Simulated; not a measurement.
# Cl on W(110): change of the work function, part 2 of 4

Wanted: Δφ(θ) for Cl/W(110), starting from the hollow site.

Plane-wave DFT, PBE, built-in PAW.

So far, work function, upper face (eV): step 2 (the clean slab) 4.84.

## Step 3: Adsorbate added, k-mesh 4×4×1, coverage 0.111 ML

System of this step: W36Cl (Cl/W(110)). The cell holds 37 atoms: 36 W and 1 Cl. Cell: a = 8.210 Å, b = 8.210 Å, c = 26.954 Å, α = 90.0°, β = 90.0°, γ = 70.5°. Vacuum lies along c.

The clean slab as it ended is repeated in the plane and the adsorbate is set on one face; the cell's size fixes the coverage, and the k-mesh shrinks with it to keep the sampling density about even. Adsorbate and upper layers relax, since the dipole depends on the height.

File input.yaml:

```yaml
crystal:
  lattice:
    - [6.7033722855, -4.74, 0.0]
    - [6.7033722855, 4.74, 0.0]
    - [0.0, 0.0, 26.9540398321]
  atoms:
    - { symbol: W, position: [0.0, 0.0, 0.3339017103] }
    - { symbol: W, position: [0.1666666667, 0.1666666667, 0.4168005056] }
    - { symbol: W, position: [0.0, 0.0, 0.5011045757] }
    - { symbol: W, position: [0.1666666667, 0.1666666667, 0.582434458] }
    - { symbol: W, position: [0.0, 0.3333333333, 0.3339017103] }
    - { symbol: W, position: [0.1666666667, 0.5, 0.4168005056] }
    - { symbol: W, position: [0.0, 0.3333333333, 0.5011045757] }
    - { symbol: W, position: [0.1666666667, 0.5, 0.582434458] }
    - { symbol: W, position: [0.0, 0.6666666667, 0.3339017103] }
    - { symbol: W, position: [0.1666666667, 0.8333333333, 0.4168005056] }
    - { symbol: W, position: [0.0, 0.6666666667, 0.5011045757] }
    - { symbol: W, position: [0.1666666667, 0.8333333333, 0.582434458] }
    - { symbol: W, position: [0.3333333333, 0.0, 0.3339017103] }
    - { symbol: W, position: [0.5, 0.1666666667, 0.4168005056] }
    - { symbol: W, position: [0.3333333333, 0.0, 0.5011045757] }
    - { symbol: W, position: [0.5, 0.1666666667, 0.582434458] }
    - { symbol: W, position: [0.3333333333, 0.3333333333, 0.3339017103] }
    - { symbol: W, position: [0.5, 0.5, 0.4168005056] }
    - { symbol: W, position: [0.3333333333, 0.3333333333, 0.5011045757] }
    - { symbol: W, position: [0.5, 0.5, 0.582434458] }
    - { symbol: W, position: [0.3333333333, 0.6666666667, 0.3339017103] }
    - { symbol: W, position: [0.5, 0.8333333333, 0.4168005056] }
    - { symbol: W, position: [0.3333333333, 0.6666666667, 0.5011045757] }
    - { symbol: W, position: [0.5, 0.8333333333, 0.582434458] }
    - { symbol: W, position: [0.6666666667, 0.0, 0.3339017103] }
    - { symbol: W, position: [0.8333333333, 0.1666666667, 0.4168005056] }
    - { symbol: W, position: [0.6666666667, 0.0, 0.5011045757] }
    - { symbol: W, position: [0.8333333333, 0.1666666667, 0.582434458] }
    - { symbol: W, position: [0.6666666667, 0.3333333333, 0.3339017103] }
    - { symbol: W, position: [0.8333333333, 0.5, 0.4168005056] }
    - { symbol: W, position: [0.6666666667, 0.3333333333, 0.5011045757] }
    - { symbol: W, position: [0.8333333333, 0.5, 0.582434458] }
    - { symbol: W, position: [0.6666666667, 0.6666666667, 0.3339017103] }
    - { symbol: W, position: [0.8333333333, 0.8333333333, 0.4168005056] }
    - { symbol: W, position: [0.6666666667, 0.6666666667, 0.5011045757] }
    - { symbol: W, position: [0.8333333333, 0.8333333333, 0.582434458] }
    - { symbol: Cl, position: [0.28, 0.28, 0.6660982897] }
kpoints:
  mp_grid: { grid: [4, 4, 1] }
hamiltonian:
  xc: pbe
scf:
  occupations: { method: fermi_dirac, width: 0.1 }
  convergence: { dr2_threshold: 1.0e-08 }
efield:
  axis: 3
  dipole_correction: true
  ramp_position: 0.97
  ramp_width: 0.06
relax:
  f_tol: 0.02
  max_steps: 60
  constraints:
    - { sites: [0, 1, 4, 5, 8, 9, 12, 13, 16, 17, 20, 21, 24, 25, 28, 29, 32, 33] }
output:
  write_potential: true
  write_density: true
  volumetric_format: npy
```

Started as:

```console
$ dft run input.yaml --threads 4 --pin off --max-ram 16384MiB --backend cpu --events-out ev --progress --plain --runs-dir out
```

Numbers of over 12 decimals in the logs are rounded to 6 here.

The log of the run:

```text
[...]
Crystal: 37 atoms, lattice volume = 1712.874 Å³
Basis set: ecut = 420 eV, 33499 PW (Γ), exchange–correlation on 120×120×384 points (8 copies of the dense FFT grid, shifted against one another)
Bands: 307, of which v1, the nominal top of the filled ones, is band 256 counted from 1 (255 counted from 0)
Symmetry: 2 space group operations
[...]
k-points: 7 of 16 (time reversal used)
[...]
SCF iter   1: F=—  HF=-374910.735585 eV  |F-HF|=—  |Δ(HF+E_count)|=         —  Δρ=9.25e-3  dr2=1.76e1  ethr=1.77e-3  p=0.020 e·Å  D=2.14e-3 V/Å  ΔV_dip=-0.06 eV  dr2_dipole=9.44e-4  V_vac-E_F(+/−)=4.99/5.05 eV  ⟨swp⟩=10.6  Hψ=11383  notcnv=0
[...]
SCF iter  11: F=-374909.937418 eV  HF=-374909.937418 eV  |F-HF|=1.05e-8  |Δ(HF+E_count)|=   3.90e-9  Δρ=1.92e-7  dr2=1.25e-9  ethr=1.96e-12  p=0.002 e·Å  D=2.40e-4 V/Å  ΔV_dip=-0.01 eV  dr2_dipole=8.30e-13  V_vac-E_F(+/−)=4.89/4.90 eV  ⟨swp⟩=10.7  Hψ=14268  notcnv=0
SCF 1 converged in 11 iterations: F = -374909.937418 eV  dr2 = 1.25e-9
[...]
relax step   1: F+E_penalty+E_count = -374909.93741846 eV  Δ(F+E_penalty+E_count) = +0.000e0 eV  max|allowed force component| = 1.374e0 eV/Å  Δτ_max = 0.0000 Å  (11 SCF iters, accepted)
[...]
SCF iter  10: F=-374910.158645 eV  HF=-374910.158645 eV  |F-HF|=1.14e-8  |Δ(HF+E_count)|=   2.88e-8  Δρ=2.37e-7  dr2=1.76e-9  ethr=1.96e-12  p=0.072 e·Å  D=7.60e-3 V/Å  ΔV_dip=-0.20 eV  dr2_dipole=1.94e-11  V_vac-E_F(+/−)=4.69/4.90 eV  ⟨swp⟩=11.3  Hψ=14928  notcnv=0
SCF 2 converged in 10 iterations: F = -374910.158645 eV  dr2 = 1.76e-9
[...]
relax step   2: F+E_penalty+E_count = -374910.15864492 eV  Δ(F+E_penalty+E_count) = -2.212e-1 eV  max|allowed force component| = 5.826e-1 eV/Å  Δτ_max = 0.1970 Å  (10 SCF iters, accepted)
SCF iter   1: F=—  HF=-374910.253054 eV  |F-HF|=—  |Δ(HF+E_count)|=         —  Δρ=2.47e-3  dr2=2.35e-1  ethr=7.27e-4  p=0.072 e·Å  D=7.60e-3 V/Å  ΔV_dip=-0.20 eV  dr2_dipole=4.86e-2  V_vac-E_F(+/−)=4.69/4.89 eV  ⟨swp⟩=4.3  Hψ=4139  notcnv=0
[...]
SCF iter   9: F=-374910.230895 eV  HF=-374910.230895 eV  |F-HF|=3.31e-8  |Δ(HF+E_count)|=   3.36e-8  Δρ=4.19e-7  dr2=4.98e-9  ethr=1.96e-12  p=0.101 e·Å  D=1.07e-2 V/Å  ΔV_dip=-0.29 eV  dr2_dipole=5.83e-10  V_vac-E_F(+/−)=4.61/4.90 eV  ⟨swp⟩=11.6  Hψ=16268  notcnv=0
SCF 3 converged in 9 iterations: F = -374910.230895 eV  dr2 = 4.98e-9
relax step   3: F+E_penalty+E_count = -374910.23089474 eV  Δ(F+E_penalty+E_count) = -7.225e-2 eV  max|allowed force component| = 3.204e-1 eV/Å  Δτ_max = 0.1517 Å  (9 SCF iters, accepted)
[...]
relax step   4: F+E_penalty+E_count = -374910.24161800 eV  Δ(F+E_penalty+E_count) = -1.072e-2 eV  max|allowed force component| = 5.082e-2 eV/Å  Δτ_max = 0.0449 Å  (8 SCF iters, accepted)
SCF iter   1: F=—  HF=-374910.240191 eV  |F-HF|=—  |Δ(HF+E_count)|=         —  Δρ=2.33e-4  dr2=7.23e-4  ethr=1.42e-6  p=0.092 e·Å  D=9.75e-3 V/Å  ΔV_dip=-0.26 eV  dr2_dipole=3.02e-7  V_vac-E_F(+/−)=4.64/4.90 eV  ⟨swp⟩=3.0  Hψ=3731  notcnv=0
[...]
SCF iter   7: F=-374910.242535 eV  HF=-374910.242535 eV  |F-HF|=5.30e-9  |Δ(HF+E_count)|=   2.46e-8  Δρ=1.79e-7  dr2=8.00e-10  ethr=1.96e-12  p=0.092 e·Å  D=9.71e-3 V/Å  ΔV_dip=-0.26 eV  dr2_dipole=2.09e-12  V_vac-E_F(+/−)=4.64/4.90 eV  ⟨swp⟩=11.4  Hψ=15596  notcnv=0
SCF 5 converged in 7 iterations: F = -374910.242535 eV  dr2 = 8.00e-10
relax step   5: F+E_penalty+E_count = -374910.24253479 eV  Δ(F+E_penalty+E_count) = -9.168e-4 eV  max|allowed force component| = 5.700e-3 eV/Å  Δτ_max = 0.0056 Å  (7 SCF iters, accepted)
NSCF: frozen V_eff on 7 k-points
[...]
SCF converged after 7 iterations
Free energy (F): -374910.242535 eV
[...]
Internal energy: -374909.386074 eV  (E = F + TS)
E sigma→0 (E₀):  -374909.814304 eV
Entropy (-TS):   -0.856461 eV (-23.148 meV/atom)
Fermi energy:    4.563038 eV
Dipole field:    D = 0.009713 V/Å  (p = 0.091942 e·Å, saw-weighted, corrected)
Work function:   Φ+ = 4.6368 eV   Φ− = 4.8986 eV
[...]
--- Forces (eV/Å), atoms counted from 1 ---
  atom   1  W      0.00450223     0.00000000     0.38721361
  atom   2  W      0.05646889     0.00000000    -0.30853361
  atom   3  W      0.00108377     0.00000000    -0.00098248
  atom   4  W     -0.00101184     0.00000000    -0.00203186
  atom   5  W      0.00915504    -0.02125966     0.34583569
  atom   6  W      0.01026326    -0.01488915    -0.31688646
  atom   7  W      0.00233377    -0.00352624     0.00364770
  atom   8  W     -0.00006810     0.00008729    -0.00129342
  atom   9  W     -0.00735347    -0.03703494     0.36543665
  atom  10  W      0.02999389     0.02001990    -0.36855305
  atom  11  W      0.00144625     0.00259261    -0.00125724
  atom  12  W     -0.00099275     0.00006857     0.00137764
  atom  13  W      0.00915504     0.02125966     0.34583569
  atom  14  W      0.01026326     0.01488915    -0.31688646
  atom  15  W      0.00233377     0.00352624     0.00364770
  atom  16  W     -0.00006810    -0.00008729    -0.00129342
  atom  17  W     -0.01957569     0.00000000     0.33455685
  atom  18  W     -0.01709837     0.00000000    -0.35262523
  atom  19  W      0.00153495     0.00000000     0.00278925
  atom  20  W      0.00006426     0.00000000    -0.00569988
  atom  21  W     -0.02019197    -0.02232912     0.34481214
  atom  22  W     -0.03244151    -0.01663404    -0.39630007
  atom  23  W      0.00024948    -0.00022076     0.00089768
  atom  24  W     -0.00065278    -0.00299145    -0.00140964
  atom  25  W     -0.00735347     0.03703494     0.36543665
  atom  26  W      0.02999389    -0.02001990    -0.36855305
  atom  27  W      0.00144625    -0.00259261    -0.00125724
  atom  28  W     -0.00099275    -0.00006857     0.00137764
  atom  29  W     -0.02019197     0.02232912     0.34481214
  atom  30  W     -0.03244151     0.01663404    -0.39630007
  atom  31  W      0.00024948     0.00022076     0.00089768
  atom  32  W     -0.00065278     0.00299145    -0.00140964
  atom  33  W      0.02845716     0.00000000     0.38911407
  atom  34  W     -0.04038367     0.00000000    -0.40337048
  atom  35  W      0.00049644     0.00000000     0.00194491
  atom  36  W      0.00060430     0.00000000     0.00537535
  atom  37  Cl     0.00138854     0.00000000    -0.00036614
  max |Σ_I F_I| component: 1.32e-5 eV/Å
--- Band table (eV; the first three rows and the last of 7) ---
  k-point 0: bands = [... 252 lower, 4.3218, 4.3370, 4.3639, 4.3952, 5.0100, 5.0791, 5.0867, 5.3467, ... 47 higher]
  k-point 1: bands = [... 252 lower, 4.5287, 4.5780, 4.6076, 4.6499, 4.6969, 4.7414, 4.8185, 4.9130, ... 47 higher]
  k-point 2: bands = [... 252 lower, 4.5665, 4.5782, 4.5954, 4.6226, 4.7041, 4.7429, 4.8373, 4.8873, ... 47 higher]
  k-point 6: bands = [... 252 lower, 4.0605, 4.1087, 4.2868, 4.3490, 4.3719, 4.4114, 4.4837, 4.6341, ... 47 higher]
--- Relaxed structure (5 steps of the walk, 5 accepted, 0 SCFs on fresh bases) ---
  F+E_penalty+E_count = -374910.24253479 eV   max|allowed force component| = 5.700e-3 eV/Å
  atoms:
    - { symbol: W, position: [0.0, 0.0, 0.3339017103] }
    - { symbol: W, position: [0.1666666667, 0.1666666667, 0.4168005056] }
    - { symbol: W, position: [0.000591434, 0.000591434, 0.500869] }
    - { symbol: W, position: [0.162304, 0.162304, 0.583583] }
    - { symbol: W, position: [-2.7755575615628914e-17, 0.333333, 0.3339017103] }
    - { symbol: W, position: [0.166667, 0.5, 0.4168005056] }
    - { symbol: W, position: [0.000694725, 0.333891, 0.501333] }
    - { symbol: W, position: [0.167977, 0.502123, 0.583514] }
    - { symbol: W, position: [0.0, 0.6666666667, 0.3339017103] }
    - { symbol: W, position: [0.166667, 0.8333333333, 0.4168005056] }
    - { symbol: W, position: [-0.000493378, 0.667805, 0.500661] }
    - { symbol: W, position: [0.168723, 0.832747, 0.582172] }
    - { symbol: W, position: [0.333333, -2.7755575615628914e-17, 0.3339017103] }
    - { symbol: W, position: [0.5, 0.166667, 0.4168005056] }
    - { symbol: W, position: [0.333891, 0.000694725, 0.501333] }
    - { symbol: W, position: [0.502123, 0.167977, 0.583514] }
    - { symbol: W, position: [0.3333333333, 0.3333333333, 0.3339017103] }
    - { symbol: W, position: [0.5, 0.5, 0.4168005056] }
    - { symbol: W, position: [0.333248, 0.333248, 0.501474] }
    - { symbol: W, position: [0.503545, 0.503545, 0.581904] }
    - { symbol: W, position: [0.333333, 0.6666666667, 0.3339017103] }
    - { symbol: W, position: [0.500000, 0.833333, 0.4168005056] }
    - { symbol: W, position: [0.332489, 0.666710, 0.500926] }
    - { symbol: W, position: [0.500582, 0.832900, 0.581929] }
    - { symbol: W, position: [0.6666666667, 0.0, 0.3339017103] }
    - { symbol: W, position: [0.8333333333, 0.166667, 0.4168005056] }
    - { symbol: W, position: [0.667805, -0.000493378, 0.500661] }
    - { symbol: W, position: [0.832747, 0.168723, 0.582172] }
    - { symbol: W, position: [0.6666666667, 0.333333, 0.3339017103] }
    - { symbol: W, position: [0.833333, 0.500000, 0.4168005056] }
    - { symbol: W, position: [0.666710, 0.332489, 0.500926] }
    - { symbol: W, position: [0.832900, 0.500582, 0.581929] }
    - { symbol: W, position: [0.6666666667, 0.6666666667, 0.3339017103] }
    - { symbol: W, position: [0.8333333333, 0.8333333333, 0.4168005056] }
    - { symbol: W, position: [0.666558, 0.666558, 0.500962] }
    - { symbol: W, position: [0.833977, 0.833977, 0.581676] }
    - { symbol: Cl, position: [0.280392, 0.280392, 0.655101] }
```

Wall time 15 min (4 threads of Arm Neoverse V1, shared host); peak memory 9.5 GiB.

This run has no spin polarisation although its electron count is odd.

Relaxation path:

```tsv
step	energy less that of the first step (eV)	largest force component (eV/Å)
1	0.0000	1.3741
2	-0.2212	0.5826
3	-0.2935	0.3204
4	-0.3042	0.0508
5	-0.3051	0.0057
```

Forces are held to the 2 operations that the run works with; a distortion that breaks them can't arise in this run.

The atoms that moved most (Å):

```tsv
atom	dx	dy	dz	length
Cl37	0.005	0.000	-0.296	0.296
W4	-0.058	0.000	0.031	0.066
W20	0.048	0.000	-0.014	0.050
W8	0.023	0.004	0.029	0.037
W16	0.023	-0.004	0.029	0.037
W36	0.009	0.000	-0.020	0.022
W28	0.010	0.013	-0.007	0.017
W12	0.010	-0.013	-0.007	0.017
```

The relaxed structure:

```xyz
37
Lattice="6.7034 -4.7400 0.0000 6.7034 4.7400 0.0000 0.0000 0.0000 26.9540" Properties=species:S:1:pos:R:3
W     0.0000    0.0000    9.0000
W     2.2345    0.0000   11.2345
W     0.0079    0.0000   13.5004
W     2.1760    0.0000   15.7299
W     2.2345    1.5800    9.0000
W     4.4689    1.5800   11.2345
W     2.2429    1.5794   13.5129
W     4.4919    1.5839   15.7281
W     4.4689    3.1600    9.0000
W     6.7034    3.1600   11.2345
W     4.4732    3.1677   13.4948
W     6.7132    3.1475   15.6919
W     2.2345   -1.5800    9.0000
W     4.4689   -1.5800   11.2345
W     2.2429   -1.5794   13.5129
W     4.4919   -1.5839   15.7281
W     4.4689    0.0000    9.0000
W     6.7034    0.0000   11.2345
W     4.4678    0.0000   13.5168
W     6.7509    0.0000   15.6847
W     6.7034    1.5800    9.0000
W     8.9378    1.5800   11.2345
W     6.6980    1.5842   13.5020
W     8.9388    1.5752   15.6853
W     4.4689   -3.1600    9.0000
W     6.7034   -3.1600   11.2345
W     4.4732   -3.1677   13.4948
W     6.7132   -3.1475   15.6919
W     6.7034   -1.5800    9.0000
W     8.9378   -1.5800   11.2345
W     6.6980   -1.5842   13.5020
W     8.9388   -1.5752   15.6853
W     8.9378    0.0000    9.0000
W    11.1723    0.0000   11.2345
W     8.9364    0.0000   13.5029
W    11.1809    0.0000   15.6785
Cl    3.7591    0.0000   17.6576
```

This step gave:

```yaml
energy_at_zero_smearing: -374909.8143 eV
work_function_upper_face: 4.637 eV
dipole_along_the_normal: 0.09194 e·Å
step_between_the_vacuum_levels: -0.2618 eV
```

Running mean over 2.234 Å of the planar mean; the ramp of the sawtooth is left out. The electron's electrostatic potential energy less the Fermi level by z:

```tsv
z (Å)	electron's electrostatic potential energy less the Fermi level (eV)
4	4.90
5	4.89
6	4.75
7	3.29
8	-5.76
9	-12.2
10	-12.6
11	-12.7
12	-12.5
13	-12.6
14	-12.9
15	-12.8
16	-11.7
17	-3.24
18	2.94
19	4.24
20	4.62
21	4.64
22	4.64
23	4.64
```

The relaxation took 5 steps and lowered the energy by 0.31 eV; the largest force on the free atoms ends at 0.0057 eV/Å.

The covered face has 4.64 eV, -0.21 eV against the clean one; the bare back face has moved by -0.00 eV, a measure of how thin the slab is.

(Part 2 of 4 ends here.)

[Logs are printed without paths, hosts, clocks, repeated set-up lines and the standing remarks that a program may print on its own settings, such as how far it seeks lower states.]

[Hosts, paths, dates, database ids (printed as entryN), source tags and the programs' standing remarks are cut or masked in the printed files.]

[Maps of the electrostatic potential energy from the program leave out the sawtooth potential of an applied field or a dipole correction, so their vacuum need not be flat; planar profiles and work functions include it.]
